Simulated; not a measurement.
# 1T-VClI bilayer (AB) in a perpendicular field, part 2 of 4

Wanted: the out-of-plane response of the 1T-VClI bilayer (AB). A positive field points along +c.

Plane-wave DFT, PBE+U-D3(BJ), built-in PAW.

So far. Step 2 (Relaxing the slab): The lattice constant a goes from 3.783 to 3.898 Å.

## 3. Single point, field 0

A sawtooth potential applies the field, turning back in the middle of the vacuum. With the dipole correction the typed value is the field outside the slab. The induced dipole is small, so the SCF threshold is tight.

The cell differs from the one that the last finished run ended in (c 49.611 → 27.215 Å).

input.yaml

```yaml
crystal:
  lattice:
    - [3.8984854956, 0.0, 0.0]
    - [-1.9492427478, 3.3761874754, 0.0]
    - [0.0, 0.0, 27.2146312398]
  atoms:
    - { symbol: I, position: [0.6666666667, 0.3333333333, 0.3307044626], spin: -0.04 }
    - { symbol: V, position: [0.0, 0.0, 0.3942209303], spin: 2.57 }
    - { symbol: Cl, position: [0.3333333333, 0.6666666667, 0.4403176085], spin: -0.01 }
    - { symbol: I, position: [0.0, 0.0, 0.5593752857], spin: 0.04 }
    - { symbol: V, position: [0.3333333333, 0.6666666667, 0.622716702], spin: -2.57 }
    - { symbol: Cl, position: [0.6666666667, 0.3333333333, 0.6692955374], spin: 0.01 }
magnetization:
  spin_polarized: true
kpoints:
  mp_grid: { grid: [12, 12, 1] }
  band_path:
    path: [[0, 0, 0], [0.5, 0, 0], [0.33333333, 0.33333333, 0], [0, 0, 0]]
    npoints: 16
hamiltonian:
  xc: pbe
  dispersion: d3bj
  hubbard: { sites: [{ species: V, l: d, u_eff: 3.0 }] }
scf:
  occupations: { method: fermi_dirac, width: 0.02585 }
  convergence: { dr2_threshold: 1.0e-10 }
efield:
  axis: 3
  dipole_correction: true
  ramp_position: 0.97
  ramp_width: 0.06
  amplitude: 0
output:
  dos: { projected: true, e_range: [-6, 5] }
  bader: true
  write_potential: true
  write_density: true
  volumetric_format: npy
  elf: true
```

The run is started by

```
$ dft run input.yaml --threads 4 --pin off --max-ram 6144MiB --backend cpu --events-out ev --progress --plain --runs-dir out
```

Numbers of over 12 decimals in the logs are rounded to 6 here.

The log of the run:

```text
[...]
Crystal: 6 atoms, lattice volume = 358.199 Å³
Basis set: ecut = 420 eV, 7075 PW (Γ)
Bands: 48, of which v1, the nominal top of the filled ones, is band 37 counted from 1 (36 counted from 0)
Symmetry: 6 space group operations
k-points: 19 of 144 (time reversal used)
[...]
Starting moments: Σ|m| = 5.24 μB on 6 of 6 sites
[...]
SCF iter   1: F=—  HF=-23010.888737 eV  |F-HF|=—  |Δ(HF+E_count)|=         —  Δρ=2.16e-2 (↑2.16e-2 ↓2.16e-2)  dr2=5.54e0  dr2_m=7.77e-1  M=-0.000 μB ∫|m|=7.286 μB  β_m=0.30  ethr=3.10e-3  p=-0.000 e·Å  D=-1.40e-6 V/Å  ΔV_dip=0.00 eV  dr2_dipole=4.86e-1  V_vac-E_F(+/−)=6.01/6.01 eV  ⟨swp⟩=8.6  Hψ=8251  notcnv=0  defer=20
efield: sawtooth ramp at fractional position 0.9700 (set: `efield.ramp_position`, or a place that a band, a saddle search or an elastic batch's reference lends), width 0.0600; the density the first Hamiltonian is built on has a dipole p = -0.000 e·Å; the dipole correction subtracts the counter field D = -1.40e-6 V/Å, which shifts the + side's vacuum level by +0.00 eV against the − side's; the planar-averaged density in the ramp window peaks in size at 6.8e-6 e/Å³
[...]
SCF iter   2: F=—  HF=-23011.706367 eV  |F-HF|=—  |Δ(HF+E_count)|=   8.18e-1  Δρ=1.30e-2 (↑1.29e-2 ↓1.30e-2)  dr2=5.12e-1  dr2_m=3.22e-1  M=0.032 μB ∫|m|=6.641 μB  β_m=0.30  ethr=3.10e-3  p=-0.148 e·Å  D=-7.46e-2 V/Å  ΔV_dip=2.03 eV  dr2_dipole=3.79e-2  V_vac-E_F(+/−)=5.88/3.85 eV  ⟨swp⟩=4.5  Hψ=3540  notcnv=0  defer=114  κ⁻¹=1.0e0(r=1)
[...]
SCF iter   6: F=—  HF=-23013.597886 eV  |F-HF|=—  |Δ(HF+E_count)|=   1.26e-1  Δρ=9.23e-4 (↑9.23e-4 ↓9.15e-4)  dr2=5.85e-3  dr2_m=1.18e-3  M=0.000 μB ∫|m|=6.565 μB  β_m=0.65  ethr=9.40e-6  p=-0.070 e·Å  D=-3.52e-2 V/Å  ΔV_dip=0.96 eV  dr2_dipole=8.09e-5  V_vac-E_F(+/−)=5.15/4.19 eV  ⟨swp⟩=2.6  Hψ=2852  notcnv=0  defer=116
density mixer auto → msr1: gapped (density of states about μ 0.05 of a free-electron gas's, 72 screened modes)
SCF iter   7: F=—  HF=-23013.746279 eV  |F-HF|=—  |Δ(HF+E_count)|=   1.48e-1  Δρ=9.78e-4 (↑9.78e-4 ↓7.63e-4)  dr2=1.27e-2  dr2_m=4.16e-4  M=0.000 μB ∫|m|=6.442 μB  β_m=0.55  ethr=7.90e-6  p=-0.055 e·Å  D=-2.76e-2 V/Å  ΔV_dip=0.75 eV  dr2_dipole=1.03e-3  V_vac-E_F(+/−)=5.09/4.34 eV  ⟨swp⟩=4.3  Hψ=4232  notcnv=0  defer=116
[...]
SCF iter  17: F=-23013.744671 eV  HF=-23013.744671 eV  |F-HF|=3.27e-11  |Δ(HF+E_count)|=  2.18e-11  Δρ=2.75e-8 (↑2.75e-8 ↓1.60e-8)  dr2=6.84e-12  dr2_m=5.60e-13  M=0.000 μB ∫|m|=6.387 μB  ethr=1.00e-12  p=-0.063 e·Å  D=-3.20e-2 V/Å  ΔV_dip=0.87 eV  dr2_dipole=3.56e-13  V_vac-E_F(+/−)=5.06/4.19 eV  ⟨swp⟩=15.0  Hψ=8137  notcnv=0
SCF 1 converged in 17 iterations: F = -23013.744671 eV  dr2 = 6.84e-12
[...]
NSCF: frozen V_eff on 49 k-points
efield: sawtooth ramp at fractional position 0.9700 (kept from the solve that this one continues, or follows in the run), width 0.0600; the density the first Hamiltonian is built on has a dipole p = -0.063 e·Å; the dipole correction subtracts the counter field D = -3.20e-2 V/Å, which shifts the + side's vacuum level by +0.87 eV against the − side's; the planar-averaged density in the ramp window peaks in size at 6.6e-6 e/Å³
SCF converged after 17 iterations
Magnetization: 0.0000 μB (37.0000 up, 37.0000 down)
Absolute magnetization: 6.3871 μB (∫|ρ↑−ρ↓|, with the PAW one-centre terms)
[...]
Per-site moments (μB) at R_I (Å): [(-0.042824, 1.170660), (2.568430, 1.062926), (-0.011576, 1.062926), (0.042693, 1.169464), (-2.572605, 1.065571), (0.012102, 1.065571)]
Free energy (F): -23013.744671 eV
[...]
Internal energy: -23013.744671 eV  (E = F + TS)
E sigma→0 (E₀):  -23013.744671 eV
Fermi energy:    0.937712 eV
Dipole field:    D = -0.031964 V/Å  (p = -0.063273 e·Å, saw-weighted, corrected)
Work function:   Φ+ = 5.0590 eV   Φ− = 4.1891 eV
Levels:          The Fermi level and band energies are counted from a zero that moves with the ramp; work functions are not
[...]
--- Band table (eV; the first three rows and the last of 38) ---
  k-point 0 ↑: bands = [... 33 lower, -0.9640, -0.9640, -0.5614, -0.5614, 2.6610, 2.6610, 3.3638, 3.9979, ... 7 higher]
  k-point 1 ↑: bands = [... 33 lower, -0.9503, -0.8835, -0.8438, -0.6340, 2.5106, 2.6454, 3.5806, 3.9234, ... 7 higher]
  k-point 2 ↑: bands = [... 33 lower, -1.4438, -0.9474, -0.8464, -0.8168, 2.3354, 2.6203, 3.8325, 4.0466, ... 7 higher]
  k-point 18 ↓: bands = [... 33 lower, -2.1061, -1.0574, -0.8550, -0.5489, 2.7240, 3.2275, 3.6711, 3.9067, ... 7 higher]
Occupation matrices written to <dir>
--- Bader charges: 6 sites ---
  site symbol  charge [e]  shift [e]    m [muB]
     0      I     -0.5658     0.0003     0.0534
     1      V      1.2930     0.0004     2.8417
     2     Cl     -0.7352     0.0007     0.1031
     3      I     -0.5579     0.0002    -0.0535
     4      V      1.2931     0.0005    -2.8427
     5     Cl     -0.7271     0.0007    -0.1020
  estimated error of the sums over rays = 2.7e-4 e
```

Elapsed: 55 s, on 4 threads of Arm Neoverse V2, shared host; peak memory 1.6 GiB.

This step gave:

- site moments: -0.04282, 2.568, -0.01158, 0.04269, -2.573, 0.01210 μB
- dipole along the normal: -0.06327 e·Å
- gap along the path: 2.714 eV
- step between the vacuum levels: 0.8699 eV
- ionisation energy, upper face: 6.409 eV
- electron affinity, upper face: 3.695 eV
- ionisation energy, lower face: 5.539 eV
- gap, the smaller of path and mesh: 2.714 eV

Running mean over a fixed 2.7 Å (it still follows the layers) of the planar mean; the ramp of the sawtooth is left out. Table of electron's electrostatic potential energy less the Fermi level by z:

```
z (Å)  electron's electrostatic potential energy less the Fermi level (eV)
  3.5                                                                 4.19
  4.0                                                                 4.19
  4.5                                                                 4.19
  5.0                                                                 4.19
  5.5                                                                 4.18
  6.0                                                                 4.13
  6.5                                                                 3.95
  7.0                                                                 3.17
  7.5                                                                 1.87
  8.0                                                                0.537
  8.5                                                               -0.967
  9.0                                                                -2.48
  9.5                                                                -3.88
 10.0                                                                -4.59
 10.5                                                                -5.24
 11.0                                                                -5.54
 11.5                                                                -4.83
 12.0                                                                -3.15
 12.5                                                                -1.31
 13.0                                                                0.265
 13.5                                                                 1.10
 14.0                                                                 1.13
 14.5                                                               0.0227
 15.0                                                                -1.40
 15.5                                                                -2.93
 16.0                                                                -3.91
 16.5                                                                -4.50
 17.0                                                                -5.06
 17.5                                                                -4.84
 18.0                                                                -3.48
 18.5                                                                -1.59
 19.0                                                                0.377
 19.5                                                                 2.40
 20.0                                                                 4.16
 20.5                                                                 4.89
 21.0                                                                 5.03
 21.5                                                                 5.05
 22.0                                                                 5.06
 22.5                                                                 5.06
 23.0                                                                 5.06
 23.5                                                                 5.06
 24.0                                                                 5.06
```

The density of states has structure finer than the step of the table below, so its rows give means over 0.25 eV, whole bins alone (the curve runs from -6 to 3.35 eV). Peaks (eV: height): total -5.260: 12.9, -4.790: 15.9, -4.460: 13.9, -4.260: 30.6, -3.740: 15.3, -1.970: 15.9, -1.920: 14.1; up -4.790: 13.2, -4.730: 9.60, -4.460: 11.4, -3.740: 14.6, -3.490: 9.68, -1.920: 13.3, 3.240: 9.39; down -5.260: 11.0, -4.260: 28.4, -3.930: 8.77, -2.060: 11.0, -1.970: 8.65, -1.510: 9.73, 3.100: 9.79.

Table of density of states by energy, zero at the Fermi level of the run, which the smearing sets inside the gap; means over each step; values in states/eV a cell:

```
energy (eV)   total      up   down
      -5.75    3.89    1.26   2.63
      -5.50    7.06    3.60   3.46
      -5.25    6.79    2.50   4.29
      -5.00    7.13    2.94   4.18
      -4.75    8.23    4.88   3.35
      -4.50    8.42    5.25   3.18
      -4.25    8.88    2.64   6.24
      -4.00    4.95    2.24   2.71
      -3.75    4.52    3.43   1.09
      -3.50    6.45    4.52   1.94
      -3.25    7.56    3.22   4.34
      -3.00    6.61    2.47   4.14
      -2.75    7.95    4.22   3.73
      -2.50    6.32    4.36   1.96
      -2.25    3.75    2.84  0.906
      -2.00    9.98    6.12   3.86
      -1.75    4.03    2.19   1.84
      -1.50    5.69   0.171   5.52
      -1.25   0.454       0  0.454
      -1.00       0       0      0
      -0.75       0       0      0
      -0.50       0       0      0
      -0.25       0       0      0
       0.00       0       0      0
       0.25       0       0      0
       0.50       0       0      0
       0.75       0       0      0
       1.00       0       0      0
       1.25  0.0951  0.0951      0
       1.50    3.79    3.79      0
       1.75    5.53    3.27   2.26
       2.00    3.57  0.0434   3.53
       2.25    2.76       0   2.76
       2.50    2.89   0.169   2.72
       2.75    4.65    1.33   3.32
       3.00    7.99    3.03   4.97
```

Projected DOS per atom over height of the atomic layer and energy from the Fermi level. Layers: I V Cl I V Cl from below.

Ten even steps from '0' (0.00 states/eV) to '9' (3.58 states/eV), each cell a mean:
```
090080
080020
020040
040060
060000
000000
000000
000000
000000
000000
000000
000380
380260
260310
310922
922301
411302
301118
217107
107317
317114
115001
```
Columns: height of the atomic layer (Å) from 9 to 18.2 (not evenly spaced); rows upwards: energy from the Fermi level (eV) from -5.96 to 3.31.

Projected DOS per atom, spin up over height of the atomic layer and energy from the Fermi level. Layers: I V Cl I V Cl from below.

Ten even steps from '_' (0.00 states/eV) to '@' (2.97 states/eV), each cell a mean:
```
________@@__
________::__
____________
__++________
__##________
____________
____________
____________
____________
____________
____________
____________
--@@__..____
__##__--____
....__**__..
++......____
--..__::__::
__________**
::..--..__==
____==::__==
..__==____::
....--______
```
Columns: height of the atomic layer (Å) from 9 to 18.2 (not evenly spaced); rows upwards: energy from the Fermi level (eV) from -5.96 to 3.31.

Projected DOS per atom, spin down over height of the atomic layer and energy from the Fermi level. Layers: I V Cl I V Cl from below.

Values in states/eV, 22 rows by 6 columns, each cell a mean:
```
0.16 3.14 0.13 0.01 0.05 0.01
0.18 3.16 0.10 0.01 0.04 0.01
0.02 0.87 0.01 0.22 1.48 0.13
0.00 0.03 0.00 0.27 2.23 0.18
0.00 0.00 0.00 0.00 0.00 0.00
0.00 0.00 0.00 0.00 0.00 0.00
0.00 0.00 0.00 0.00 0.00 0.00
0.00 0.00 0.00 0.00 0.00 0.00
0.00 0.00 0.00 0.00 0.00 0.00
0.00 0.00 0.00 0.00 0.00 0.00
0.00 0.00 0.00 0.00 0.00 0.00
0.00 0.00 0.01 0.98 3.00 0.30
0.24 0.02 0.02 0.25 2.26 0.20
0.54 0.05 0.04 0.33 0.40 0.11
0.97 0.09 0.12 1.66 0.63 0.40
1.97 0.16 0.41 0.83 0.28 0.25
0.57 0.05 0.17 0.37 0.16 0.19
0.82 0.07 0.56 0.53 0.39 1.35
0.13 0.13 1.59 0.11 0.21 1.12
0.31 0.09 1.26 0.54 0.31 1.26
0.66 0.18 1.46 0.42 0.33 0.86
0.18 0.18 0.91 0.22 0.23 0.46
```
Columns: height of the atomic layer (Å) from 9 to 18.2 (not evenly spaced); rows upwards: energy from the Fermi level (eV) from -5.96 to 3.31.

Deep bands are left out, so band numbers here count from the lowest band kept and differ from the log's. Electronic bands along the path, in eV, zero at the Fermi level of the run, which the smearing sets inside the gap; # counts the bands kept:

```
  point  up #14  up #15  up #16  up #17  down #13  down #14  down #15  down #16
      Γ   -1.50   -1.50    1.72    1.72     -1.73     -1.50     -1.50      2.14
halfway   -1.91   -1.85    1.40    1.68     -2.07     -1.50     -1.43      1.82
      M   -2.13   -2.04    1.71    1.84     -2.07     -1.70     -1.62      2.13
halfway   -2.21   -1.96    1.45    1.87     -1.97     -1.78     -1.54      1.87
      K   -2.22   -1.91    1.36    1.87     -2.00     -1.79     -1.49      1.79
halfway   -2.01   -1.82    1.44    1.57     -2.09     -1.57     -1.41      1.87
      Γ   -1.50   -1.50    1.72    1.72     -1.73     -1.50     -1.50      2.14
```

Spin density in the ca plane at fractional y = 0.000, with atoms of V and I within 0.2 Å of it.

Ten even steps from '0' (-0.1 e/Å³) to '9' (2.8 e/Å³), each cell a mean:
```
00000000000000000013762100000000000000000000
00000000000000000001220000000000000000000000
00000000000000000000000000000000000000000000
00000000000000000000000000000000000000000000
00000000000000000000000000000000000000000000
00000000000000000000000000000000000000000000
00000000000000000000000000000000000000000000
00000000000000000000110000000000000000000000
00000000000000000001431000000000000000000000
00000000000000000014994100000000000000000000
```
Columns run along c (16.0 Å, from fractional 0.12 to 0.71 of the cell), rows up along a (3.9 Å). Atoms in or near the plane, at fractional coordinates: V at (0.39, 0.00), I at (0.56, 0.00).

Electrostatic potential energy in the ca plane at fractional y = 0.000, with atoms of V and I within 0.2 Å of it. With pseudopotentials it is smooth inside the atoms' cores, unlike the true potential.

Ten even steps from '0' (-23 eV) to '9' (6 eV), each cell a mean:
```
99999999999999999999973000037899985279615899
99999999999999999999886200168999997312137899
99999999999999999998887765788999998754578888
99999999999999999987778888888999999988888777
99999999999999999876568899888899999999987767
99999999999999999876678888888899999999988777
99999999999999999988788877888999999877788888
99999999999999999999887522478999998521257888
99999999999999999999985000048999986146316899
99999999999999999999972000027899984289814899
```
Columns run along c (16.0 Å, from fractional 0.07 to 0.66 of the cell; values clipped at the 3rd and 97th percentile), rows up along a (3.9 Å). Atoms in or near the plane, at fractional coordinates: V at (0.39, 0.00), I at (0.56, 0.00).

ELF in the ca plane at fractional y = 0.000, with atoms of V and I within 0.2 Å of it. It is the smooth field of the valence electrons, not physical close to the nuclei.

Ten even steps from '0' (0.00) to '9' (0.77), each cell a mean:
```
00000000000000000000114899842100399742378620
00000000000000000123331367311100189976788510
00000000000000013567874111124420038998996211
00000000000000136899997311378752003567652112
00000000000000247999888411589973000011111212
00000000000000247999898411489863001233321112
00000000000000125788986211256641016888874112
00000000000000001345652133112210069988898411
00000000000000000011222589621100299864578620
00000000000000000000125999962100499735268720
```
Columns run along c (16.0 Å, from fractional 0.07 to 0.66 of the cell), rows up along a (3.9 Å). Atoms in or near the plane, at fractional coordinates: V at (0.39, 0.00), I at (0.56, 0.00).

The gap is 2.71 eV, with the valence edge 6.41 eV and the conduction edge 3.69 eV under the upper vacuum level. Spin-orbit coupling, left out in this run, matters for the bands of elements this heavy.

## 4. Single point, field 0.1 V/Å

Edit input.yaml of step 3 so:

```diff
@@ -29,8 +29,6 @@
   dipole_correction: true
-  ramp_position: 0.97
-  ramp_width: 0.06
-  amplitude: 0
+  ramp_position: 0.953
+  ramp_width: 0.0805
+  amplitude: 0.1
 output:
-  dos: { projected: true, e_range: [-6, 5] }
-  bader: true
   write_potential: true
@@ -38,2 +36 @@
   volumetric_format: npy
-  elf: true
```

The log of the run:

```text
[...]
Crystal: 6 atoms, lattice volume = 358.199 Å³
Basis set: ecut = 420 eV, 7075 PW (Γ)
Bands: 48, of which v1, the nominal top of the filled ones, is band 37 counted from 1 (36 counted from 0)
Symmetry: 6 space group operations
k-points: 19 of 144 (time reversal used)
[...]
Starting moments: Σ|m| = 5.24 μB on 6 of 6 sites
[...]
k-point 1 ↑: bands = [... 33 lower, -1.0493, -0.9530, -0.7874, -0.5621, 2.4262, 2.5598, 3.4904, 4.0126, ... 7 higher]
  k-point 2 ↑: bands = [... 33 lower, -1.4023, -1.0409, -0.9264, -0.7474, 2.2513, 2.5349, 3.9198, 3.9771, ... 7 higher]
  k-point 18 ↓: bands = [... 33 lower, -2.0365, -0.9667, -0.7672, -0.4601, 2.8104, 3.3145, 3.5796, 3.8204, ... 7 higher]
Occupation matrices written to <dir>
[key lines of the parts left out:]
SCF converged after 20 iterations
Magnetization: 0.0000 μB (37.0000 up, 37.0000 down)
Free energy (F): -23013.741625 eV
Fermi energy:    0.938737 eV
Dipole field:    D = 0.001190 V/Å  (p = 0.002355 e·Å, saw-weighted, corrected)
```

The job ended after 50 s (4 threads; peak memory 1.6 GiB).

The dipole is 0.00235 e·Å, 0.0656 e·Å from its value without field, and the gap 2.538 eV.

## 5. Single point, field -0.1 V/Å

Edit input.yaml of step 4 so:

```diff
@@ -31,3 +31,3 @@
   ramp_width: 0.0805
-  amplitude: 0.1
+  amplitude: -0.1
 output:
```

The log of the run:

```text
[...]
Crystal: 6 atoms, lattice volume = 358.199 Å³
Basis set: ecut = 420 eV, 7075 PW (Γ)
Bands: 48, of which v1, the nominal top of the filled ones, is band 37 counted from 1 (36 counted from 0)
Symmetry: 6 space group operations
k-points: 19 of 144 (time reversal used)
[...]
Starting moments: Σ|m| = 5.24 μB on 6 of 6 sites
[...]
k-point 1 ↑: bands = [... 33 lower, -0.9246, -0.8404, -0.7649, -0.6944, 2.6062, 2.7424, 3.6621, 3.8481, ... 7 higher]
  k-point 2 ↑: bands = [... 33 lower, -1.3790, -0.8907, -0.8271, -0.7533, 2.4305, 2.7171, 3.7520, 4.0649, ... 7 higher]
  k-point 18 ↓: bands = [... 33 lower, -2.1643, -1.1369, -0.9316, -0.6266, 2.6483, 3.1503, 3.7739, 4.0042, ... 7 higher]
Occupation matrices written to <dir>
[key lines of the parts left out:]
SCF converged after 18 iterations
Magnetization: 0.0000 μB (37.0000 up, 37.0000 down)
Free energy (F): -23013.754277 eV
Fermi energy:    0.948031 eV
Dipole field:    D = -0.065091 V/Å  (p = -0.128850 e·Å, saw-weighted, corrected)
```

The job ended after 47 s (4 threads; peak memory 1.6 GiB).

The dipole is -0.129 e·Å, -0.0656 e·Å from its value without field, and the gap 2.888 eV.

(Part 2 of 4 ends here.)

[Logs are printed without paths, hosts, clocks, repeated set-up lines and the standing remarks that a program may print on its own settings, such as how far it seeks lower states.]

[Hosts, paths, dates, database ids (printed as entryN), source tags and the programs' standing remarks are cut or masked in the printed files.]

[Maps of the electrostatic potential energy from the program leave out the sawtooth potential of an applied field or a dipole correction, so their vacuum need not be flat; planar profiles and work functions include it.]

[The density of states shown here was stored with 400 of the rows of the run's finer table, so its peaks can read low, often by over a quarter, or be missed, and its means over a window can be off by a tenth or more.]
